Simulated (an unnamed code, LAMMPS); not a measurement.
# Glassy Ca3Al2Si3O12 (120 atoms) in motion, part 3 of 3

Aim: follow glassy Ca3Al2Si3O12 (120 atoms) for a short time with forces from DFT, then look at structure and electrons in the last frame.

unnamed code; Kohn-Sham DFT, PBE, PAW (set soft_2), plane waves.

The cell: 12 Al, 18 Ca, 72 O and 18 Si. The quench rate of 10 K/ps is many orders above laboratory rates. The network of bonds at the start is that of the classical potential that made the cell. The Brillouin zone is sampled at Γ only, in a cell whose shortest periodic width is 12 Å.

So far, density (g/cm³): step 5 (structure statistics late in the run) 2.83.

**6. Single point at the last frame**

The last frame is solved again with fuller output, to read the electronic structure of a thermally displaced geometry.

File input.yaml:

```yaml
crystal:
  lattice:
    - [11.66705, 0.0, 0.0]
    - [0.0, 11.66705, 0.0]
    - [0.0, 0.0, 11.66705]
  atoms:
    - { symbol: Al, position: [0.13552, 0.8228, 0.66733] }
    - { symbol: Al, position: [0.4017, 0.88748, 0.32213] }
    - { symbol: Al, position: [0.01912, 0.94039, 0.89716] }
    - { symbol: Al, position: [0.59944, 0.30216, 0.49064] }
    - { symbol: Al, position: [0.7576, 0.19628, 0.92137] }
    - { symbol: Al, position: [0.17589, 0.37308, 0.10574] }
    - { symbol: Al, position: [0.82965, 0.56773, 0.71441] }
    - { symbol: Al, position: [0.27171, 0.65947, 0.24115] }
    - { symbol: Al, position: [0.65374, 0.40743, 0.01731] }
    - { symbol: Al, position: [0.5225, 0.4955, 0.42389] }
    - { symbol: Al, position: [0.61932, 0.70648, 0.70735] }
    - { symbol: Al, position: [0.99226, 0.30509, 0.29015] }
    - { symbol: Ca, position: [0.28486, 0.63339, 0.51275] }
    - { symbol: Ca, position: [0.56648, 0.99539, 0.94445] }
    - { symbol: Ca, position: [0.32682, 0.95802, 0.80486] }
    - { symbol: Ca, position: [0.50999, 0.70019, 0.05182] }
    - { symbol: Ca, position: [0.0583, 0.46016, 0.62667] }
    - { symbol: Ca, position: [0.82623, 0.00347, 0.69632] }
    - { symbol: Ca, position: [0.3049, 0.2844, 0.6253] }
    - { symbol: Ca, position: [0.31862, 0.21997, 0.90558] }
    - { symbol: Ca, position: [0.85448, 0.00035, 0.12372] }
    - { symbol: Ca, position: [0.93098, 0.88903, 0.39721] }
    - { symbol: Ca, position: [0.99718, 0.40202, 0.90369] }
    - { symbol: Ca, position: [0.09695, 0.6819, 0.9168] }
    - { symbol: Ca, position: [0.02572, 0.60591, 0.23239] }
    - { symbol: Ca, position: [0.67202, 0.03906, 0.38568] }
    - { symbol: Ca, position: [0.55367, 0.43468, 0.73611] }
    - { symbol: Ca, position: [0.14569, 0.08778, 0.30248] }
    - { symbol: Ca, position: [0.82711, 0.50727, 0.37893] }
    - { symbol: Ca, position: [0.39738, 0.25742, 0.29619] }
    - { symbol: O, position: [0.33227, 0.36982, 0.11443] }
    - { symbol: O, position: [0.69558, 0.7753, 0.80494] }
    - { symbol: O, position: [0.35016, 0.74974, 0.30681] }
    - { symbol: O, position: [0.48196, 0.63953, 0.75222] }
    - { symbol: O, position: [0.28131, 0.15137, 0.50131] }
    - { symbol: O, position: [0.46634, 0.4026, 0.51763] }
    - { symbol: O, position: [0.40616, 0.0001, 0.62149] }
    - { symbol: O, position: [0.89285, 0.66623, 0.80954] }
    - { symbol: O, position: [0.81442, 0.62694, 0.19266] }
    - { symbol: O, position: [0.60506, 0.02678, 0.73979] }
    - { symbol: O, position: [0.07114, 0.91366, 0.24052] }
    - { symbol: O, position: [0.19281, 0.94612, 0.60078] }
    - { symbol: O, position: [0.8112, 0.86369, 0.26668] }
    - { symbol: O, position: [0.43926, 0.82646, 0.87648] }
    - { symbol: O, position: [0.29491, 0.64023, 0.87912] }
    - { symbol: O, position: [0.03146, 0.04453, 0.00903] }
    - { symbol: O, position: [0.20714, 0.31692, 0.31999] }
    - { symbol: O, position: [0.23256, 0.9383, 0.07375] }
    - { symbol: O, position: [0.03191, 0.41139, 0.40983] }
    - { symbol: O, position: [0.72777, 0.52839, 0.00382] }
    - { symbol: O, position: [0.57617, 0.13989, 0.53749] }
    - { symbol: O, position: [0.98436, 0.70754, 0.39233] }
    - { symbol: O, position: [0.66447, 0.30535, 0.12694] }
    - { symbol: O, position: [0.67389, 0.32604, 0.89096] }
    - { symbol: O, position: [0.77478, 0.1235, 0.23369] }
    - { symbol: O, position: [0.86356, 0.42145, 0.73546] }
    - { symbol: O, position: [0.0463, 0.40661, 0.19505] }
    - { symbol: O, position: [0.96823, 0.55972, 0.03613] }
    - { symbol: O, position: [0.68685, 0.34464, 0.63284] }
    - { symbol: O, position: [0.11943, 0.84088, 0.81039] }
    - { symbol: O, position: [0.29781, 0.77506, 0.70252] }
    - { symbol: O, position: [0.22439, 0.44588, 0.51997] }
    - { symbol: O, position: [0.02453, 0.83069, 0.02549] }
    - { symbol: O, position: [0.8175, 0.7264, 0.99175] }
    - { symbol: O, position: [0.17047, 0.72082, 0.14485] }
    - { symbol: O, position: [0.01501, 0.04347, 0.79269] }
    - { symbol: O, position: [0.21254, 0.54665, 0.32216] }
    - { symbol: O, position: [0.32674, 0.41538, 0.80787] }
    - { symbol: O, position: [0.46889, 0.44786, 0.28045] }
    - { symbol: O, position: [0.66287, 0.44045, 0.43094] }
    - { symbol: O, position: [0.91758, 0.24099, 0.97763] }
    - { symbol: O, position: [0.44712, 0.19923, 0.73527] }
    - { symbol: O, position: [0.71677, 0.08389, 0.99045] }
    - { symbol: O, position: [0.79865, 0.19177, 0.7694] }
    - { symbol: O, position: [0.60784, 0.75727, 0.57281] }
    - { symbol: O, position: [0.98194, 0.82749, 0.58684] }
    - { symbol: O, position: [0.89501, 0.58774, 0.57009] }
    - { symbol: O, position: [0.20894, 0.14186, 0.7915] }
    [... 36 atom lines left out ...]
    - { symbol: Si, position: [0.99054, 0.69469, 0.53754] }
    - { symbol: Si, position: [0.08506, 0.15707, 0.73503] }
    - { symbol: Si, position: [0.35347, 0.00591, 0.11154] }
    - { symbol: Si, position: [0.57289, 0.74861, 0.44471] }
    - { symbol: Si, position: [0.42313, 0.46772, 0.14446] }
    - { symbol: Si, position: [0.72884, 0.75311, 0.23892] }
kpoints:
  mp_grid: { grid: [1, 1, 1] }
hamiltonian:
  xc: pbe
scf:
  occupations: { method: fixed }
output:
  forces: true
  stress: true
  populations: intrinsic
  dos:
    method: { smearing: { sigma: 0.15 } }
    de: 0.1
    projected: { site_lists: { Al: [Al], Ca: [Ca], O: [O], Si: [Si] } }
  eigenvalues: true
  write_density: true
  write_potential: true
  volumetric_format: npy
  elf: true
```

The run is started by

```console
$ dft run input.yaml --threads 4 --pin off --max-ram 8192MiB --backend cpu --events-out ev --progress --plain --runs-dir out
```

Numbers of over 12 decimals in the logs are rounded to 6 here.

Log:

```text
[...]
Crystal: 120 atoms, lattice volume = 1588.119 Å³
Basis set: ecut = 420 eV, 31103 PW (Γ), exchange–correlation on 160×160×160 points (8 copies of the dense FFT grid, shifted against one another)
Bands: 480, of which v1, the nominal top of the filled ones, is band 360 counted from 1 (359 counted from 0)
Symmetry: 1 space group operations
[...]
k-points: 1
[...]
SCF iter   1: F=—  HF=-91611.351450 eV  |F-HF|=—  |Δ(HF+E_count)|=         —  Δρ=2.20e-3  dr2=1.17e-1  ethr=1.77e-3  ⟨swp⟩=5.0  Hψ=1716  notcnv=0  defer=118
[...]
SCF iter   9: F=-91611.339298 eV  HF=-91611.339298 eV  |F-HF|=3.76e-8  |Δ(HF+E_count)|=   5.03e-9  Δρ=2.22e-6  dr2=7.99e-8  ethr=1.39e-11  ⟨swp⟩=21.0  Hψ=4812  notcnv=0
SCF 1 converged in 9 iterations: F = -91611.339298 eV  dr2 = 7.99e-8
[...]
SCF converged after 9 iterations
Free energy (F): -91611.339298 eV
[...]
Internal energy: -91611.339298 eV  (E = F + TS)
E sigma→0 (E₀):  -91611.339298 eV
Fermi energy:    5.481042 eV
[...]
--- Forces (eV/Å), atoms counted from 1 ---
  atom   1  Al     0.64341699     0.15286950    -1.31902015
  atom   2  Al    -0.29454098    -0.11817169    -0.05901169
  atom   3  Al     0.77973714    -1.27538155    -0.19766801
  atom   4  Al     1.56316656     0.86549670     0.96109258
  atom   5  Al     2.22233598     4.28072045    -1.94579260
  atom   6  Al    -0.29431785     0.62587808     1.59546815
  atom   7  Al    -0.95245729    -1.27121893    -1.35178034
  atom   8  Al    -1.70602534    -1.34529017    -2.20999410
  atom   9  Al    -1.47678646    -2.14431829     0.07283298
  atom  10  Al     1.07554722     0.74354629    -2.74385410
  atom  11  Al    -1.12385362    -3.66809393    -0.82572121
  atom  12  Al    -1.05097513    -1.26757990     0.40980176
  atom  13  Ca     1.07692327     0.11852626    -0.14805103
  atom  14  Ca     0.45174178    -0.54962122    -0.93678360
[...]
atom 119  Si     0.85717696     0.33072436     0.63934332
  atom 120  Si     1.01780640    -0.08654401    -0.89205672
  max |Σ_I F_I| component: 1.51e-4 eV/Å
--- Stress (GPa, compression-positive) ---
        0.385554      -1.994231       0.134840
       -1.994240       2.495673      -0.662577
        0.134844      -0.662572       1.321375
  P = ⅓ Tr σ = 1.4009 GPa (14.009 kbar)
--- Band table (eV) ---
[...]
--- intrinsic populations: 120 sites ---
  site symbol       q [e]
     0     Al      1.7890
     1     Al      1.7131
     2     Al      1.7904
[...]
119     Si      2.4358
  spilling = -0.000000 (of n_electrons = 720.000000)
```

Elapsed: 39 s, on 4 threads of Arm Neoverse V1, shared host; peak memory 2.3 GiB; 2.5 min of CPU time.

The run gave:

* free energy: -91611.3393 eV
* free energy per atom: -763.4278 eV/atom
* SCF cycles: 9
* pressure: 1.401 GPa
* r.m.s. force component: 1.31 eV/Å
* longest force: 5.635 eV/Å
* Fermi energy: 5.481 eV
* gap (highest filled to lowest empty level): 3.018 eV

Neighbours are counted within 3.12 Å (O-Ca), 2.12 Å (O-Si), 2.38 Å (O-Al), the cutoffs taken from the dynamics.

Length of the force by element and coordination:

```tsv
element	coordination	atoms	mean length of the force (eV/Å)	spread	least	most
Al	all	12	2.39	1.23	0.323	5.20
Al	4	8	2.75	1.37	0.323	5.20
Al	5	4	1.68	0.220	1.48	2.03
Ca	all	18	1.16	0.437	0.417	2.16
Ca	4	2	1.39	0.209	1.18	1.59
Ca	5	1	1.64	0	1.64	1.64
Ca	6	5	1.07	0.364	0.581	1.70
Ca	7	9	1.11	0.503	0.417	2.16
Ca	8	1	1.05	0	1.05	1.05
O	all	72	1.88	0.971	0.426	4.72
O	2	10	1.83	0.705	0.901	3.16
O	3	31	1.97	1.18	0.589	4.72
O	4	30	1.83	0.802	0.426	3.78
O	5	1	1.36	0	1.36	1.36
Si	all	18	2.87	1.32	1.12	5.63
```

Intrinsic-atomic-orbital charges by element and coordination:

```tsv
element	coordination	atoms	mean charge (e)	spread	least	most
Al	all	12	1.23	0.0374	1.18	1.31
Al	4	8	1.25	0.0306	1.22	1.31
Al	5	4	1.20	0.0145	1.18	1.21
Ca	all	18	1.77	0.0158	1.74	1.81
Ca	4	2	1.79	0.0155	1.77	1.81
Ca	5	1	1.76	0	1.76	1.76
Ca	6	5	1.78	0.0159	1.76	1.81
Ca	7	9	1.77	0.0133	1.74	1.78
Ca	8	1	1.79	0	1.79	1.79
O	all	72	-1.05	0.101	-1.28	-0.874
O	2	10	-0.946	0.0723	-1.15	-0.874
O	3	31	-1.03	0.0823	-1.28	-0.916
O	4	30	-1.10	0.0947	-1.26	-0.981
O	5	1	-1.06	0	-1.06	-1.06
Si	all	18	1.59	0.0512	1.49	1.69
```

Density of states as counts of states in windows of 1 eV (from the Fermi level), total and the larger projections:

```tsv
from (eV)	to (eV)	total	O p	Si p	O s
-18	-17	52.4	0.6	5.2	39.5
-17	-16	31.4	0.4	2.2	24.5
-16	-15	1.7	0.0	0.1	1.4
-15	-10	0.0	0.0	0.0	0.0
-10	-9	1.1	0.8	0.1	0.1
-9	-8	6.1	4.1	0.2	0.4
-8	-7	21.0	14.3	0.8	1.4
-7	-6	20.9	15.3	1.7	1.0
-6	-5	43.6	33.3	4.7	1.5
-5	-4	60.3	48.6	4.8	2.1
-4	-3	78.0	68.4	2.5	1.5
-3	-2	92.5	85.8	1.2	0.8
-2	-1	77.2	73.1	0.7	0.4
-1	0	30.7	29.4	0.2	0.1
0	1	0.8	0.7	0.0	0.0
1	2	0.0	0.0	0.0	0.0
2	3	1.2	0.0	0.0	0.3
3	4	1.3	0.1	0.0	0.2
4	5	26.3	2.1	1.8	1.7
```

With fixed occupations the program's Fermi level is the highest filled level; weight inside the gap is the broadening of levels at its edges.

Between -26 and -18 eV lie 166 more states.

The stored curve holds about 684 of the 720 electrons; the rest, give or take the few that broadening carries across the Fermi level, lie in deeper levels below its range.

The levels nearest the highest filled one (over half full), pooled over k-points and spins:

```tsv
level less the highest filled one (eV)	occupation
-0.533	2
-0.467	2
-0.395	2
-0.375	2
-0.130	2
0	2
3.02	0
4.13	0
4.27	0
4.36	0
4.46	0
4.56	0
```

Valence density in the ac plane at fractional y = 0.411, with atoms of Al and Ca and O and Si within 0.2 Å of it. It is the smooth field of the valence electrons, not physical close to the nuclei.

Values in e/Å³, 13 rows by 16 columns, each cell a mean:
```
2.3 0.3 0.3 0.3 0.1 0.1 0.0 0.1 0.2 0.1 0.2 0.2 0.1 0.0 0.1 1.8
3.5 0.4 0.1 0.2 0.6 1.1 0.2 0.0 0.0 0.1 0.2 0.2 0.1 0.0 0.2 2.9
0.2 0.1 0.1 0.2 1.8 4.9 0.8 0.1 1.1 1.1 0.1 0.1 0.1 1.1 1.0 0.2
0.1 0.2 0.1 0.0 0.2 0.5 0.1 0.3 3.2 3.1 0.3 0.1 0.3 3.5 3.1 0.2
1.3 1.5 0.2 0.1 0.1 0.0 0.0 0.1 0.3 0.3 0.4 0.5 0.2 0.4 0.3 0.1
0.6 0.7 0.3 1.3 0.6 0.1 0.4 2.2 0.8 0.1 0.2 0.2 0.1 0.0 0.0 0.1
0.6 0.3 0.5 2.2 1.0 0.1 0.7 4.1 1.5 0.4 1.1 0.5 0.1 0.0 0.0 0.1
5.1 2.1 0.3 0.4 0.2 0.0 0.1 0.3 0.2 0.5 2.9 1.4 0.1 0.1 0.1 0.7
1.1 0.6 0.3 0.4 0.2 0.0 0.2 1.0 0.4 0.1 0.2 0.2 0.2 0.4 0.2 0.3
1.2 0.8 0.2 0.1 0.1 0.1 0.5 2.3 0.9 0.1 0.0 0.0 0.2 0.5 0.2 0.2
4.1 2.9 0.3 0.1 0.3 0.6 0.5 0.4 0.2 0.0 0.1 0.1 0.0 0.1 0.1 0.3
0.4 0.4 0.2 0.2 0.8 2.4 0.8 0.3 0.3 0.2 0.2 0.1 0.0 0.0 0.0 0.1
0.1 0.1 0.5 0.5 0.2 0.3 0.2 0.4 0.8 0.3 0.1 0.1 0.1 0.0 0.0 0.1
```
Columns run along a (11.7 Å), rows up along c (11.7 Å). Atoms in or near the plane, at fractional coordinates: Al at (0.65, 0.02), Ca at (0.00, 0.90), O at (0.47, 0.52), O at (0.03, 0.41), O at (0.86, 0.74), O at (0.05, 0.20), O at (0.33, 0.81), Si at (0.18, 0.39).

Electrostatic potential energy in the ac plane at fractional y = 0.411, with atoms of Al and Ca and O and Si within 0.2 Å of it. With pseudopotentials it is smooth inside the atoms' cores, unlike the true potential.

Ten even steps from '0' (-37 eV) to '9' (12 eV), each cell a mean:
```
457899899999999999875666899999864
015899988999999999988778999998620
005898888889999999999999999998620
257899888622699988889999999999863
889999998300399875457899999988988
999999999744799741004799998412699
888899999999998740004799998201699
755688999999999864347899998756898
511368999999999988888988999999987
532478999999999999999999999999988
877788745899995237999999999999998
999998413899981005889999999999999
778886557999996347887548999999999
102640026899999877786115998888997
102610005899999887888658998888997
778851137899999889999999998888999
999987789999996348999999999889998
878999999999995248999999999999999
411699999999887789999999999999999
300587778988754689999999999999999
866765557843432478999999999999999
999756657843566789987677899999999
999876668998988888865665799999999
888988789999999988866775789999998
```
Columns run along a (11.7 Å; values clipped at the 3rd and 97th percentile), rows up along c (11.7 Å). Atoms in or near the plane, at fractional coordinates: Al at (0.65, 0.02), Ca at (0.00, 0.90), O at (0.47, 0.52), O at (0.03, 0.41), O at (0.86, 0.74), O at (0.05, 0.20), O at (0.33, 0.81), Si at (0.18, 0.39).

Mean intrinsic-atomic-orbital charges: Al +1.23, Ca +1.77, O -1.05, Si +1.59 e.

The surroundings of O49, which has 5 bonded neighbours where the commonest count for O is 3, nearest first, numbered as they follow in the input and with coordinates relative to it.

```tsv
atom	x	y	z	distance (Å)	bonds	intrinsic-atomic-orbital charge (e)	Fx	Fy	Fz (eV/Å)
O49	0.00	0.00	0.00	0.00	5	-1.06	0.29	1.25	0.44
Si111	1.70	0.17	-0.21	1.72	4	1.56	-2.70	0.28	-0.37
Al12	-0.46	-1.24	-1.40	1.92	5	1.19	-1.05	-1.27	0.41
O57	0.17	-0.06	-2.51	2.51	3	-1.05	2.03	0.98	-2.35
O47	2.04	-1.10	-1.05	2.55	3	-1.05	1.70	-1.84	-0.86
Ca17	0.31	0.57	2.53	2.61	7	1.76	-0.44	-1.42	0.02
O62	2.25	0.40	1.29	2.62	4	-1.21	0.48	0.22	1.05
Ca29	-2.39	1.12	-0.36	2.66	7	1.78	-0.72	-0.22	0.71
O100	-0.40	-2.73	-0.17	2.76	3	-1.03	0.42	0.60	-1.64
O67	2.11	1.58	-1.02	2.82	4	-1.02	-0.62	0.86	0.81
O92	-2.30	-0.83	-1.50	2.87	3	-1.02	-0.67	-0.97	0.01
Ca25	-0.07	2.27	-2.07	3.07	7	1.78	0.27	-0.91	-1.18
O82	-1.81	-1.75	1.83	3.11	2	-0.90	-0.64	0.24	0.59
O77	-1.60	2.06	1.87	3.21	4	-0.98	1.64	1.51	0.48
```

The column of bonds counts only the pairs O-Ca within 3.12 Å, O-Si within 2.12 Å, O-Al within 2.38 Å; other neighbours, such as metal atoms beside each other in a compound, aren't counted, and periodic images can show an atom twice.

**7. Summary of results**

```yaml
mean_temperature_second_half: 872.3 K
temperature_swing_second_half: 44.67 K
free_energy_per_atom: -763.4278 eV/atom
pressure: 1.401 GPa
r_m_s_force_component: 1.31 eV/Å
spacing_of_highest_filled_and_lowest_empty_level: 3.018 eV
wall_time_of_the_3_dft_runs: 49 min
```

In words: Over the second half of 178 fs the temperature averages 872 K with swings of 45 K r.m.s. The count of bonds goes from 236 in the first frame to 238 in the last, by one set of cutoffs: 6 pairs passed out of them and 8 came within. The run spans 0.18 ps, too short for its means to be equilibrium values. With the cutoffs above, 67 % of Al atoms have 4, 50 % of Ca atoms have 7, 43 % of O atoms have 3 and all Si atoms have 4 bonded neighbours. 72 % of the oxygens bridge two formers (Si and Al) and 28 % are non-bridging. Between filled and empty levels lie 3.02 eV (at Γ alone); a semilocal functional tends to put such gaps too low. In a disordered cell it changes from sample to sample, and tail or defect levels can set it.

**Limits.** The starting topology of bonds comes from the classical model; in DFT 6 of its 236 bonded pairs passed out of the cutoffs and 8 came within them. The pressure of a single frame lacks the kinetic term, about 0.91 GPa here.

[Logs are printed without paths, hosts, clocks, repeated set-up lines and the standing remarks that a program may print on its own settings, such as how far it seeks lower states.]

[Hosts, paths, dates, database ids (printed as entryN), source tags and the programs' standing remarks are cut or masked in the printed files.]
